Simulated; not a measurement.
# K on Ta(100): change of the work function, part 3 of 5

How does K on the hollow site change the work function of Ta(100) as the layer fills?

Plane-wave DFT, PBEsol, built-in PAW (the session's first sound run).

So far, work function, upper face (eV): step 2 (the clean slab) 3.81; step 3 (21 atoms, coverage 0.25 ML, cell 2x2) 1.81.

### 4. Adsorbate added, coverage 0.5 ML

System of this step: KTa10 (K/Ta(100)). The cell holds 22 atoms: 20 Ta and 2 K. Its edges and angles: a = 6.620 Å, b = 6.620 Å, c = 27.464 Å, α = 90.0°, β = 90.0°, γ = 90.0°. Vacuum lies along c.

Another coverage, to see how the dipoles act on each other as their distance changes.

input.yaml reads:

```yaml
crystal:
  lattice:
    - [6.62, 0.0, 0.0]
    - [0.0, 6.62, 0.0]
    - [0.0, 0.0, 27.4639587171]
  atoms:
    - { symbol: Ta, position: [0.0, 0.0, 0.3277022112] }
    - { symbol: Ta, position: [0.25, 0.25, 0.3879630067] }
    - { symbol: Ta, position: [0.0, 0.0, 0.4469420588] }
    - { symbol: Ta, position: [0.25, 0.25, 0.5072643362] }
    - { symbol: Ta, position: [0.0, 0.0, 0.5579584623] }
    - { symbol: Ta, position: [0.0, 0.5, 0.3277022112] }
    - { symbol: Ta, position: [0.25, 0.75, 0.3879630067] }
    - { symbol: Ta, position: [0.0, 0.5, 0.4469420588] }
    - { symbol: Ta, position: [0.25, 0.75, 0.5072643362] }
    - { symbol: Ta, position: [0.0, 0.5, 0.5579584623] }
    - { symbol: Ta, position: [0.5, 0.0, 0.3277022112] }
    - { symbol: Ta, position: [0.75, 0.25, 0.3879630067] }
    - { symbol: Ta, position: [0.5, 0.0, 0.4469420588] }
    - { symbol: Ta, position: [0.75, 0.25, 0.5072643362] }
    - { symbol: Ta, position: [0.5, 0.0, 0.5579584623] }
    - { symbol: Ta, position: [0.5, 0.5, 0.3277022112] }
    - { symbol: Ta, position: [0.75, 0.75, 0.3879630067] }
    - { symbol: Ta, position: [0.5, 0.5, 0.4469420588] }
    - { symbol: Ta, position: [0.75, 0.75, 0.5072643362] }
    - { symbol: Ta, position: [0.5, 0.5, 0.5579584623] }
    - { symbol: K, position: [0.25, 0.25, 0.6722977888] }
    - { symbol: K, position: [0.75, 0.75, 0.6722977888] }
kpoints:
  mp_grid: { grid: [5, 5, 1] }
hamiltonian:
  xc: pbesol
scf:
  occupations: { method: fermi_dirac, width: 0.1 }
  convergence: { dr2_threshold: 1.0e-08 }
efield:
  axis: 3
  dipole_correction: true
  ramp_position: 0.97
  ramp_width: 0.06
relax:
  f_tol: 0.02
  max_steps: 60
  constraints: [{ sites: [0, 1, 5, 6, 10, 11, 15, 16] }]
output:
  bader: true
  dos: { projected: true, e_range: [-8, 4] }
  write_potential: true
  write_density: true
  volumetric_format: npy
```

Launch:

```sh
dft run input.yaml --threads 4 --pin off --max-ram 12288MiB --backend cpu --events-out ev --progress --plain --runs-dir out
```

Numbers of over 12 decimals in the logs are rounded to 6 here.

Output:

```text
[...]
Crystal: 22 atoms, lattice volume = 1203.592 Å³
Basis set: ecut = 420 eV, 23443 PW (Γ), exchange–correlation on 90×90×384 points (8 copies of the dense FFT grid, shifted against one another)
Bands: 167, of which v1, the nominal top of the filled ones, is band 139 counted from 1 (138 counted from 0)
Symmetry: 16 space group operations
[...]
k-points: 6 of 25
[...]
SCF iter   1: F=—  HF=-199147.679474 eV  |F-HF|=—  |Δ(HF+E_count)|=         —  Δρ=5.98e-3  dr2=4.98e0  ethr=1.77e-3  p=0.588 e·Å  D=8.84e-2 V/Å  ΔV_dip=-2.43 eV  dr2_dipole=1.81e-1  V_vac-E_F(+/−)=1.75/4.18 eV  ⟨swp⟩=13.7  Hψ=5116  notcnv=0  defer=1
[...]
SCF iter  10: F=-199147.432973 eV  HF=-199147.432973 eV  |F-HF|=1.92e-9  |Δ(HF+E_count)|=   1.22e-9  Δρ=3.91e-7  dr2=3.74e-9  ethr=3.60e-12  p=0.495 e·Å  D=7.44e-2 V/Å  ΔV_dip=-2.04 eV  dr2_dipole=9.09e-10  V_vac-E_F(+/−)=1.99/4.04 eV  ⟨swp⟩=21.3  Hψ=7664  notcnv=0
SCF 1 converged in 10 iterations: F = -199147.432973 eV  dr2 = 3.74e-9
[...]
relax step   1: F+E_penalty+E_count = -199147.43297253 eV  Δ(F+E_penalty+E_count) = +0.000e0 eV  max|allowed force component| = 1.705e-1 eV/Å  Δτ_max = 0.0000 Å  (10 SCF iters, accepted)
[...]
SCF iter   9: F=-199147.437007 eV  HF=-199147.437007 eV  |F-HF|=6.69e-10  |Δ(HF+E_count)|=   1.02e-9  Δρ=2.30e-7  dr2=1.77e-9  ethr=3.60e-12  p=0.501 e·Å  D=7.53e-2 V/Å  ΔV_dip=-2.07 eV  dr2_dipole=1.73e-10  V_vac-E_F(+/−)=1.96/4.03 eV  ⟨swp⟩=12.8  Hψ=7338  notcnv=0
SCF 2 converged in 9 iterations: F = -199147.437007 eV  dr2 = 1.77e-9
relax step   2: F+E_penalty+E_count = -199147.43700695 eV  Δ(F+E_penalty+E_count) = -4.034e-3 eV  max|allowed force component| = 1.576e-1 eV/Å  Δτ_max = 0.0243 Å  (9 SCF iters, accepted)
SCF iter   1: F=—  HF=-199147.467238 eV  |F-HF|=—  |Δ(HF+E_count)|=         —  Δρ=1.05e-3  dr2=1.26e-1  ethr=2.95e-3  p=0.501 e·Å  D=7.53e-2 V/Å  ΔV_dip=-2.07 eV  dr2_dipole=2.93e-4  V_vac-E_F(+/−)=1.97/4.04 eV  ⟨swp⟩=3.3  Hψ=1802  notcnv=0
[...]
SCF iter   9: F=-199147.464522 eV  HF=-199147.464522 eV  |F-HF|=2.42e-9  |Δ(HF+E_count)|=   5.76e-9  Δρ=2.66e-7  dr2=2.87e-9  ethr=3.60e-12  p=0.510 e·Å  D=7.67e-2 V/Å  ΔV_dip=-2.11 eV  dr2_dipole=4.27e-10  V_vac-E_F(+/−)=1.93/4.03 eV  ⟨swp⟩=12.7  Hψ=7240  notcnv=0
SCF 3 converged in 9 iterations: F = -199147.464522 eV  dr2 = 2.87e-9
relax step   3: F+E_penalty+E_count = -199147.46452220 eV  Δ(F+E_penalty+E_count) = -2.752e-2 eV  max|allowed force component| = 5.205e-2 eV/Å  Δτ_max = 0.1054 Å  (9 SCF iters, accepted)
SCF iter   1: F=—  HF=-199147.469981 eV  |F-HF|=—  |Δ(HF+E_count)|=         —  Δρ=6.61e-4  dr2=7.69e-2  ethr=1.14e-4  p=0.510 e·Å  D=7.67e-2 V/Å  ΔV_dip=-2.11 eV  dr2_dipole=1.01e-2  V_vac-E_F(+/−)=1.93/4.04 eV  ⟨swp⟩=3.3  Hψ=1785  notcnv=0
[...]
SCF iter   8: F=-199147.467526 eV  HF=-199147.467526 eV  |F-HF|=7.97e-9  |Δ(HF+E_count)|=  2.91e-11  Δρ=3.64e-7  dr2=9.40e-9  ethr=3.60e-12  p=0.515 e·Å  D=7.74e-2 V/Å  ΔV_dip=-2.13 eV  dr2_dipole=1.02e-10  V_vac-E_F(+/−)=1.91/4.04 eV  ⟨swp⟩=12.0  Hψ=7178  notcnv=0
SCF 4 converged in 8 iterations: F = -199147.467526 eV  dr2 = 9.40e-9
relax step   4: F+E_penalty+E_count = -199147.46752555 eV  Δ(F+E_penalty+E_count) = -3.003e-3 eV  max|allowed force component| = 1.658e-2 eV/Å  Δτ_max = 0.0543 Å  (8 SCF iters, accepted)
[...]
SCF converged after 8 iterations
Free energy (F): -199147.467526 eV
[...]
Internal energy: -199146.780554 eV  (E = F + TS)
E sigma→0 (E₀):  -199147.124040 eV
Entropy (-TS):   -0.686972 eV (-31.226 meV/atom)
Fermi energy:    4.165508 eV
Dipole field:    D = 0.077403 V/Å  (p = 0.514847 e·Å, saw-weighted, corrected)
Work function:   Φ+ = 1.9097 eV   Φ− = 4.0355 eV
[...]
--- Forces (eV/Å), atoms counted from 1 ---
  atom   1  Ta     0.00000000     0.00000000     1.77256247
  atom   2  Ta     0.00000000     0.00000000    -1.75278548
  atom   3  Ta     0.00000000    -0.00000000    -0.00467949
  atom   4  Ta     0.00000000     0.00000000     0.00114114
  atom   5  Ta     0.00000000     0.00000000    -0.00535905
  atom   6  Ta    -0.00000000    -0.00000000     1.77256247
  atom   7  Ta     0.00000000    -0.00000000    -1.76292104
  atom   8  Ta     0.00000000    -0.00000000    -0.00467949
  atom   9  Ta     0.00000000     0.00000000    -0.01657523
  atom  10  Ta     0.00000000    -0.00000000    -0.00535905
  atom  11  Ta    -0.00000000    -0.00000000     1.77256247
  atom  12  Ta     0.00000000    -0.00000000    -1.76292104
  atom  13  Ta     0.00000000     0.00000000    -0.00467949
  atom  14  Ta     0.00000000     0.00000000    -0.01657523
  atom  15  Ta     0.00000000    -0.00000000    -0.00535905
  atom  16  Ta    -0.00000000     0.00000000     1.77256247
  atom  17  Ta     0.00000000    -0.00000000    -1.75278548
  atom  18  Ta     0.00000000    -0.00000000    -0.00467949
  atom  19  Ta     0.00000000    -0.00000000     0.00114114
  atom  20  Ta     0.00000000     0.00000000    -0.00535905
  atom  21  K      0.00000000     0.00000000     0.00604788
  atom  22  K      0.00000000     0.00000000     0.00604788
  max |Σ_I F_I| component: 8.97e-5 eV/Å
--- Band table (eV; the first three rows and the last of 6) ---
  k-point 0: bands = [... 135 lower, 4.0104, 4.0918, 4.5419, 4.5480, 4.5556, 4.5615, 4.6237, 4.6237, ... 24 higher]
  k-point 1: bands = [... 135 lower, 4.0013, 4.0680, 4.1198, 4.3288, 4.3846, 4.4625, 4.6398, 4.6507, ... 24 higher]
  k-point 2: bands = [... 135 lower, 3.9477, 3.9511, 4.0212, 4.2207, 4.2463, 4.3605, 4.4027, 4.4565, ... 24 higher]
  k-point 5: bands = [... 135 lower, 3.4036, 3.4529, 3.4877, 3.5458, 3.8997, 4.1363, 4.3544, 4.3792, ... 24 higher]
--- Relaxed structure (4 steps of the walk, 4 accepted, 0 SCFs on fresh bases) ---
  F+E_penalty+E_count = -199147.46752555 eV   max|allowed force component| = 1.658e-2 eV/Å
  atoms:
    - { symbol: Ta, position: [0.0, 0.0, 0.327702] }
    - { symbol: Ta, position: [0.250000, 0.250000, 0.387963] }
    - { symbol: Ta, position: [0, 0, 0.446807] }
    - { symbol: Ta, position: [0.250000, 0.250000, 0.507588] }
    - { symbol: Ta, position: [0, 0, 0.558150] }
    - { symbol: Ta, position: [0.0, 0.500000, 0.327702] }
    - { symbol: Ta, position: [0.250000, 0.750000, 0.387963] }
    - { symbol: Ta, position: [0, 0.500000, 0.446807] }
    - { symbol: Ta, position: [0.250000, 0.750000, 0.507045] }
    - { symbol: Ta, position: [0, 0.500000, 0.558150] }
    - { symbol: Ta, position: [0.500000, 0.0, 0.327702] }
    - { symbol: Ta, position: [0.750000, 0.250000, 0.387963] }
    - { symbol: Ta, position: [0.500000, 0, 0.446807] }
    - { symbol: Ta, position: [0.750000, 0.250000, 0.507045] }
    - { symbol: Ta, position: [0.500000, 0, 0.558150] }
    - { symbol: Ta, position: [0.500000, 0.500000, 0.327702] }
    - { symbol: Ta, position: [0.750000, 0.750000, 0.387963] }
    - { symbol: Ta, position: [0.500000, 0.500000, 0.446807] }
    - { symbol: Ta, position: [0.750000, 0.750000, 0.507588] }
    - { symbol: Ta, position: [0.500000, 0.500000, 0.558150] }
    - { symbol: K, position: [0.250000, 0.250000, 0.665790] }
    - { symbol: K, position: [0.750000, 0.750000, 0.665790] }
--- Bader charges: 22 sites ---
  site symbol  charge [e]  shift [e]
     0     Ta     -0.1162     0.0000
     1     Ta      0.0449     0.0000
     2     Ta      0.1572     0.0000
     3     Ta     -0.0129     0.0001
     4     Ta     -0.3259     0.0001
     5     Ta     -0.1163     0.0000
     6     Ta      0.0521     0.0000
     7     Ta      0.1572     0.0000
     8     Ta     -0.0111     0.0001
     9     Ta     -0.3258     0.0001
    10     Ta     -0.1162     0.0000
    11     Ta      0.0521     0.0000
    12     Ta      0.1571     0.0000
    13     Ta     -0.0112     0.0001
    14     Ta     -0.3258     0.0001
    15     Ta     -0.1163     0.0000
    16     Ta      0.0449     0.0000
    17     Ta      0.1572     0.0000
    18     Ta     -0.0129     0.0001
    19     Ta     -0.3259     0.0001
    20      K      0.4970     0.0000
    21      K      0.4970     0.0000
  estimated error of the sums over rays = 9.9e-4 e
```

The job ended after 4.3 min (4 threads of Arm Neoverse V1, shared host; peak memory 4.2 GiB; 17 min of CPU time).

Step by step:

```csv
step,energy less that of the first step (eV),largest force component (eV/Å)
1,0.0000,0.1705
2,-0.0040,0.1576
3,-0.0315,0.0521
4,-0.0346,0.0166
```

The run keeps the 16 symmetry operations that it works with, so distortions that break them were not tested.

The atoms that moved most (Å):

```csv
atom,dx,dy,dz,length
K21,0.000,0.000,-0.179,0.179
K22,0.000,0.000,-0.179,0.179
Ta4,0.000,0.000,0.009,0.009
Ta19,0.000,0.000,0.009,0.009
Ta14,0.000,0.000,-0.006,0.006
Ta9,0.000,0.000,-0.006,0.006
Ta10,0.000,0.000,0.005,0.005
Ta5,0.000,0.000,0.005,0.005
```

Numbers from this step:

```
energy at zero smearing        : -199147.1240 eV
work function, upper face      : 1.910 eV
work function, lower face      : 4.036 eV
dipole along the normal        : 0.5148 e·Å
step between the vacuum levels : -2.126 eV
```

Running mean over 1.655 Å of the planar mean; the ramp of the sawtooth is left out. Electron's electrostatic potential energy less the Fermi level against z:

```csv
z (Å),electron's electrostatic potential energy less the Fermi level (eV)
4,4.03
5,4.02
6,3.92
7,3.08
8,-2.50
9,-9.69
10,-10.1
11,-10.2
12,-10.3
13,-9.99
14,-11.1
15,-11.9
16,-5.67
17,0.599
18,-1.75
19,-1.19
20,1.18
21,1.72
22,1.87
23,1.90
24,1.91
```

The density of states has structure finer than the step of the table below, so its rows give means over 0.25 eV, whole bins alone (the curve runs from -8 to 1.77 eV). Peaks (eV: height): -2.800: 48.0, -2.530: 48.6, -1.860: 46.5, -1.560: 63.0, -1.320: 95.1, -1.200: 59.2, 0.480: 47.9.

Density of states against energy, zero at the Fermi level; means over each step:

energy (eV), density of states (states/eV a cell) and a bar:
```
    -7.75        0.0 
    -7.50        0.6 
    -7.25        1.3 #
    -7.00        1.2 #
    -6.75        2.2 ##
    -6.50        1.3 #
    -6.25        0.8 #
    -6.00        2.5 ##
    -5.75        4.6 ###
    -5.50        2.1 #
    -5.25        2.5 ##
    -5.00        2.0 #
    -4.75       10.2 #######
    -4.50        3.8 ###
    -4.25       11.3 ########
    -4.00       13.2 #########
    -3.75       15.8 ###########
    -3.50       18.1 ############
    -3.25       17.7 ############
    -3.00       23.2 ################
    -2.75       15.3 ##########
    -2.50       16.9 ###########
    -2.25       10.2 #######
    -2.00       12.5 ########
    -1.75       24.0 ################
    -1.50       30.0 ####################
    -1.25       44.6 ##############################
    -1.00       27.8 ###################
    -0.75       26.3 ##################
    -0.50       23.4 ################
    -0.25       24.8 #################
     0.00       14.8 ##########
     0.25       22.2 ###############
     0.50       33.2 ######################
     0.75       27.6 ###################
     1.00       24.8 #################
     1.25       20.9 ##############
     1.50       22.7 ###############
```

Projected DOS per atom over height of the atomic layer and energy from the Fermi level. Layers: Ta4 Ta4 Ta4 Ta4 Ta4 K2 from below.

Values in states/eV, 22 rows by 6 columns, each cell a mean:
```
1.24 0.39 0.67 0.40 1.26 0.11
1.31 0.45 0.61 0.46 1.60 0.41
2.27 0.78 0.72 0.64 2.31 0.60
1.91 0.82 0.68 0.68 1.29 0.62
1.33 0.90 0.80 0.96 1.02 0.36
1.60 1.03 1.17 0.98 1.26 0.20
1.77 1.34 1.49 1.32 1.91 0.54
1.49 1.49 1.66 1.67 1.68 0.32
0.82 0.93 0.48 0.87 0.97 0.03
0.64 0.97 0.65 0.86 0.61 0.02
1.00 1.14 0.96 1.04 0.95 0.06
0.78 0.86 0.89 1.01 1.01 0.04
0.54 0.78 0.96 0.87 0.65 0.05
0.38 0.52 0.72 0.55 0.40 0.04
0.23 0.38 0.37 0.39 0.25 0.01
0.14 0.19 0.17 0.19 0.14 0.01
0.11 0.16 0.14 0.16 0.11 0.01
0.11 0.15 0.12 0.15 0.12 0.01
0.03 0.08 0.10 0.08 0.04 0.00
0.04 0.10 0.13 0.10 0.05 0.00
0.02 0.06 0.08 0.07 0.03 0.00
0.00 0.00 0.00 0.00 0.00 0.00
```
Columns: height of the atomic layer (Å) from 9 to 18.3 (not evenly spaced); rows upwards: energy from the Fermi level (eV) from -7.96 to 1.75.

The relaxation took 4 steps and lowered the energy by 0.035 eV; the largest force on the free atoms ends at 0.017 eV/Å.

The covered face has 1.91 eV, -1.90 eV against the clean one; the bare back face has moved by -0.00 eV, a measure of how thin the slab is.

### 5. Work function against coverage

This step: plane-wave DFT, PBEsol, built-in PAW; work function against coverage.

The runs are now put side by side.

Numbers from this step:

```yaml
work_function_of_the_clean_face: 3.812 eV
largest_change_of_the_work_function: -2.002 eV
```

The work function of the covered face by coverage:

```csv
coverage (adsorbates/nm²),work function of the covered face (eV)
0.00,3.81
2.28,1.81
4.56,1.91
```

The dipole per adsorbate comes from the change of the cell's dipole. Coverage, by row:

```csv
coverage (1/nm²),coverage (ML),work function (eV),change (eV),"dipole per adsorbate, positive end outwards (debye)",mean height of the added atoms over the highest substrate atom (Å)
2.282,0.25,1.81,-2.002,2.33,2.892
4.564,0.5,1.91,-1.902,1.105,2.956
```

### 6. The 0.25 ML cell at another level of theory, cutoff 1000 eV, functional PBE

This step: plane-wave DFT, PBE, norm-conserving.

System of this step: KTa20 (K/Ta(100)). The cell holds 21 atoms: 20 Ta and 1 K. Cell: a = 6.620 Å, b = 6.620 Å, c = 27.464 Å, α = 90.0°, β = 90.0°, γ = 90.0°. Vacuum lies along c.

The geometry is kept and the functional is PBE; other changes against the main runs: norm-conserving files and cutoff 420 → 1000.

input.yaml reads:

```yaml
crystal:
  lattice:
    - [6.62, 0.0, 0.0]
    - [0.0, 6.62, 0.0]
    - [0.0, 0.0, 27.4639587171]
  atoms:
    - { symbol: Ta, position: [0.0, 0.0, 0.3277022112] }
    - { symbol: Ta, position: [0.25, 0.25, 0.3879630067] }
    - { symbol: Ta, position: [0.0012752034, 0.0012752034, 0.4468204268] }
    - { symbol: Ta, position: [0.25, 0.25, 0.5091013495] }
    - { symbol: Ta, position: [-0.0046171162, -0.0046171162, 0.5582639567] }
    - { symbol: Ta, position: [0.0, 0.5, 0.3277022112] }
    - { symbol: Ta, position: [0.25, 0.75, 0.3879630067] }
    - { symbol: Ta, position: [0.0012752034, 0.4987247966, 0.4468204268] }
    - { symbol: Ta, position: [0.25, 0.75, 0.5071150732] }
    - { symbol: Ta, position: [-0.0046171162, 0.5046171162, 0.5582639567] }
    - { symbol: Ta, position: [0.5, 0.0, 0.3277022112] }
    - { symbol: Ta, position: [0.75, 0.25, 0.3879630067] }
    - { symbol: Ta, position: [0.4987247966, 0.0012752034, 0.4468204268] }
    - { symbol: Ta, position: [0.75, 0.25, 0.5071150732] }
    - { symbol: Ta, position: [0.5046171162, -0.0046171162, 0.5582639567] }
    - { symbol: Ta, position: [0.5, 0.5, 0.3277022112] }
    - { symbol: Ta, position: [0.75, 0.75, 0.3879630067] }
    - { symbol: Ta, position: [0.4987247966, 0.4987247966, 0.4468204268] }
    - { symbol: Ta, position: [0.75, 0.75, 0.5058150892] }
    - { symbol: Ta, position: [0.5046171162, 0.5046171162, 0.5582639567] }
    - { symbol: K, position: [0.25, 0.25, 0.6635645233] }
kpoints:
  mp_grid: { grid: [5, 5, 1] }
hamiltonian:
  xc: pbe
  pseudopotentials: { kind: nc }
scf:
  occupations: { method: fermi_dirac, width: 0.1 }
  convergence: { dr2_threshold: 1.0e-08 }
efield:
  axis: 3
  dipole_correction: true
  ramp_position: 0.97
  ramp_width: 0.06
output:
  write_potential: true
  write_density: true
  volumetric_format: npy
```

Output:

```text
[...]
Crystal: 21 atoms, lattice volume = 1203.592 Å³
Basis set: ecut = 1000 eV, 86281 PW (Γ)
Bands: 330, of which v1, the nominal top of the filled ones, is band 275 counted from 1 (274 counted from 0)
Symmetry: 8 space group operations
[...]
k-points: 6 of 25
[...]
SCF iter   1: F=—  HF=-162118.825862 eV  |F-HF|=—  |Δ(HF+E_count)|=         —  Δρ=4.29e-2  dr2=2.79e2  ethr=3.10e-3  p=0.000 e·Å  D=9.43e-10 V/Å  ΔV_dip=-0.00 eV  dr2_dipole=1.92e0  V_vac-E_F(+/−)=7.26/7.26 eV  ⟨swp⟩=8.5  Hψ=8732  notcnv=0  defer=64
[...]
SCF iter  15: F=-162094.637304 eV  HF=-162094.637304 eV  |F-HF|=1.75e-10  |Δ(HF+E_count)|=   1.23e-5  Δρ=6.84e-7  dr2=9.43e-9  ethr=1.82e-12  p=0.515 e·Å  D=7.75e-2 V/Å  ΔV_dip=-2.13 eV  dr2_dipole=9.76e-10  V_vac-E_F(+/−)=1.82/3.95 eV  ⟨swp⟩=18.2  Hψ=11406  notcnv=0
SCF 1 converged in 15 iterations: F = -162094.637304 eV  dr2 = 9.43e-9
WARN: The input density's exchange-correlation potential varies sharply where the density is thin. Do not read a vacuum level from v_tot or v_xc, or from such a field of the output density. On a cell that repeats whose density bears no net charge and no dipole along the vacuum's axis use v_es (v_loc + v_h of the components); under efield.dipole_correction with no amplitude use v_es + v_field, which holds any external [...]
SCF converged after 15 iterations
Free energy (F): -162094.637304 eV
[...]
Internal energy: -162094.000990 eV  (E = F + TS)
E sigma→0 (E₀):  -162094.319147 eV
Entropy (-TS):   -0.636313 eV (-30.301 meV/atom)
Fermi energy:    6.423383 eV
Dipole field:    D = 0.077484 V/Å  (p = 0.515385 e·Å, saw-weighted, corrected)
Work function:   Φ+ = 1.8229 eV   Φ− = 3.9509 eV
[...]
--- Band table (eV; the first three rows and the last of 6) ---
  k-point 0: bands = [... 271 lower, 6.2863, 6.3576, 6.8091, 6.8737, 6.8753, 6.8851, 6.8851, 7.1177, ... 51 higher]
  k-point 1: bands = [... 271 lower, 6.2843, 6.3374, 6.4329, 6.5886, 6.7085, 6.7688, 6.9331, 7.0489, ... 51 higher]
  k-point 2: bands = [... 271 lower, 6.2023, 6.2100, 6.2886, 6.4918, 6.6089, 6.6614, 6.6773, 6.7906, ... 51 higher]
  k-point 5: bands = [... 271 lower, 5.6700, 5.7183, 5.7629, 5.8457, 6.1950, 6.6773, 6.7442, 6.7853, ... 51 higher]
```

It took 15 min on 4 threads; peak memory 8.4 GiB; 59 min of CPU time.

In the SCF lines HF is the Harris–Foulkes energy and dr2 the Hartree energy of the density residual, in eV; the loop may stop once dr2 is under the threshold and the program's other checks hold. Hψ counts applications of the Hamiltonian.

This step gave:

```
energy at zero smearing        : -162094.3191 eV
work function, upper face      : 1.823 eV
work function, lower face      : 3.951 eV
dipole along the normal        : 0.5154 e·Å
step between the vacuum levels : -2.128 eV
```

The work function comes to 1.82 eV, +0.01 eV from the first level.

(Part 3 of 5 ends here.)

[Logs are printed without paths, hosts, clocks, repeated set-up lines and the standing remarks that a program may print on its own settings, such as how far it seeks lower states.]

[Hosts, paths, dates, database ids (printed as entryN), source tags and the programs' standing remarks are cut or masked in the printed files.]

[Maps of the electrostatic potential energy from the program leave out the sawtooth potential of an applied field or a dipole correction, so their vacuum need not be flat; planar profiles and work functions include it.]

[The density of states shown here was stored with 400 of the rows of the run's finer table, so its peaks can read low, often by over a quarter, or be missed, and its means over a window can be off by a tenth or more.]
